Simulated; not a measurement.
# Y2CO2 monolayer: vibrational entropy S against temperature, fitted and tested on a withheld row

System: Y2CO2 monolayer, 1 C, 2 Y and 2 O in the cell. Cell as run: a = 3.492, b = 3.492, c = 33.706 Å, angles 90.0, 90.0, 120.0°, 5 atoms. From the study “Lattice dynamics of Y2CO2 monolayer”.

Method: DFT PBEsol, scalar-relativistic, plane waves, PAW; PAW set soft_1. Settings shared by all rows: cutoff 420 eV, 12×12×1 k-mesh, 6×6×1 q-mesh, Methfessel-Paxton occupations, smearing width 0.2 eV, PAW set soft 1. Values taken over the cell's volume include its vacuum. The program's warnings: symmetry narrowed by fft grid. In a sheet or slab the interpolated bending branch near Γ is rough, since the rotational sum rule isn't imposed. The starting cell was built on a prototype and not taken from a measurement. These are harmonic frequencies at zero temperature: anharmonic shifts, linewidths and thermal expansion are left out.

Harmonic thermodynamic functions per atom, from the density of states. Interpolated from a 6×6×1 q mesh.

The table, with one value held back:

| temperature (K) | vibrational entropy S (J/mol-atom/K) |
| --- | --- |
| 0 | 0.00 |
| 100 | 7.94 |
| 200 | 17.54 |
| 300 | 25.38 |
| 400 | 31.64 |
| 500 | ? |
| 600 | 41.05 |
| 700 | 44.74 |
| 800 | 47.96 |
| 900 | 50.83 |
| 1000 | 53.41 |

Q: Fit the rows given and predict the vibrational entropy S at temperature = 500 K.

**Law.** At high temperature the harmonic entropy is S = 3R [ln(T/θ₀) + 1] + b/T², with kθ₀ the geometric mean of ħω, so S − 3R ln T is a straight line in 1/T² (3R = 24.943 J/(mol K), T in K). Only rows from 300 K up are used. In symbols, S − 3R ln T = c0 + c1 (10⁴/T²), with vibrational entropy S in J/mol-atom/K.

**Fit.** Least squares on 7 rows: the means are 0.0371096 for 10⁴/T² and -118.342 for S − 3R ln T; the sums about the means are Sxx = 0.00829651 and Sxy = 0.164619. So c1 = Sxy/Sxx = 19.842 and c0 = -118.342 − c1 × 0.0371096 = -119.078.

| temperature (K) | 10⁴/T² | S − 3R ln T | computed | fit | computed − fit |
| --- | --- | --- | --- | --- | --- |
| 300 | 0.11111 | -116.8917 | 25.38 | 25.398 | -0.018 |
| 400 | 0.0625 | -117.8075 | 31.64 | 31.610 | 0.030 |
| 600 | 0.027778 | -118.5112 | 41.05 | 41.034 | 0.016 |
| 700 | 0.020408 | -118.6662 | 44.74 | 44.733 | 0.007 |
| 800 | 0.015625 | -118.7769 | 47.96 | 47.969 | -0.009 |
| 900 | 0.012346 | -118.8449 | 50.83 | 50.842 | -0.012 |
| 1000 | 0.01 | -118.8929 | 53.41 | 53.423 | -0.013 |

The intercept is 3R (1 − ln θ₀), so θ₀ = exp(1 − c0/3R) = 322 K, or 224 cm⁻¹.

**Prediction.** At temperature = 500 K, 10⁴/T² = 0.04, the fit gives S − 3R ln T = -118.2843, so the law predicts 36.729 J/mol-atom/K. The computed value is 36.75 J/mol-atom/K, 0.021 above the prediction (0.1 % of it). The row lies between fitted rows, so this is an interpolation.

Cost of the run (DFPT phonons, PBEsol, Y2CO2, 5 atoms, k-mesh 12×12×1, cutoff 420 eV, q-mesh 6×6×1): 24 min of wall time on 4 threads of Arm Neoverse V2, shared host.

[Hosts, paths, dates, database ids (printed as entryN), source tags and the programs' standing remarks are cut or masked in the printed files.]
